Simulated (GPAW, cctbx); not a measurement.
# By hand: from a DFT structure factor to an extinction distance in PIr2

PIr2, Fm-3m (no. 225), a = 5.5881 Å, b = 5.5881 Å, c = 5.5881 Å, α = 90.00°, β = 90.00°, γ = 90.00°.

```csv
atom,mult.,x,y,z
Ir1,8,1/4,3/4,3/4
P1,4,0,0,0
```

The structure was built from the fluorite structure type, with a starting volume within about 10 % of a database entry's, and then relaxed; it need not be the stable form.

A DFT run (GPAW, PBE, 450 eV, 7×7×7 k-points, Fermi–Dirac width 0.1 eV) gives the static X-ray structure factor of 131 as 33.914 e for the conventional cell; superposed free atoms give 34.581 e. **Problem.** Find the Fourier component V of the crystal potential and the two-beam extinction distance at 200 kV in both cases.

### 1. Geometry

The cell volume is Ω = 174.50 Å³ and d(131) = 1.6849 Å, so g = 1/d = 0.5935 Å⁻¹.

### 2. The nuclei

Electrons feel nuclei as well as electrons, so the nuclear charges are summed with the same phases.

Phase sums Σ exp(2πi h·x), turned so that the total is real and positive: Ir 0.000, P +4.000. Then F_Z = 77 × (0.000) + 15 × (+4.000) = 60.00 e. The electron term has the same sign for this reflection.

### 3. Mott–Bethe

Poisson's equation, term by term, gives V = (e/4πε₀)(F_Z − F)/(πΩg²), with e/4πε₀ = 14.3996 V Å.

The prefactor is 14.3996 × 1.6849²/(π × 174.50) = 0.07457 V per electron. Free atoms: (60.00 − 34.581) × 0.07457 = 1.895 V. Crystal: (60.00 − 33.914) × 0.07457 = 1.945 V. F changes by -1.93 % and V by +2.6 %: the same 0.67 e is measured against F_Z − F = 25.4 e in place of F = 34.6 e.

### 4. Extinction distance

In the two-beam case ξ = 1/(λU) with U = 2γm₀eV/h², that is ξ = 150.41 V Å²/(γλV).

At 200 kV, λ = 0.02508 Å and γ = 1.3914. Free atoms: ξ = 2274 Å. Crystal: ξ = 2216 Å. The thickness fringes go as sin²(πt/ξ), so the two patterns slip by a quarter of a period when t|1/ξ₁ − 1/ξ₀| = 1/4, at t ≈ 2167 nm, thicker than usual samples. Thermal motion, absorption and many-beam coupling, left out here, change a real pattern.

### 5. Answer

V(131) is 1.95 V against 1.90 V, and ξ is 2216 against 2274 Å. Limits: static atoms, two beams.

Wall times of the underlying runs (PIr2), all on 1 thread of Intel Xeon at 2.80GHz (Skylake/Cascade Lake), shared host:

| program | run | level | atoms | k-mesh | cutoff | wall time |
| --- | --- | --- | --- | --- | --- | --- |
| GPAW | relaxation | PBE | 3 | 6×6×6 | 570 eV | 69 s |
| GPAW | SCF and density | PBE | 3 | 7×7×7 | 450 eV | 22 s |
| cctbx | structure factors | – | – | – | – | 0.6 s |

Each time is that of one step. Some steps read the files of earlier runs, which need not all be listed here.

[Outputs are excerpts: Python notices, other lines and further rows are left out; steps that failed or that the build refused (PBEsol, TPSS) are not shown.]

[Logs are printed without paths, hosts, clocks, repeated set-up lines and the standing remarks that a program may print on its own settings, such as how far it seeks lower states.]
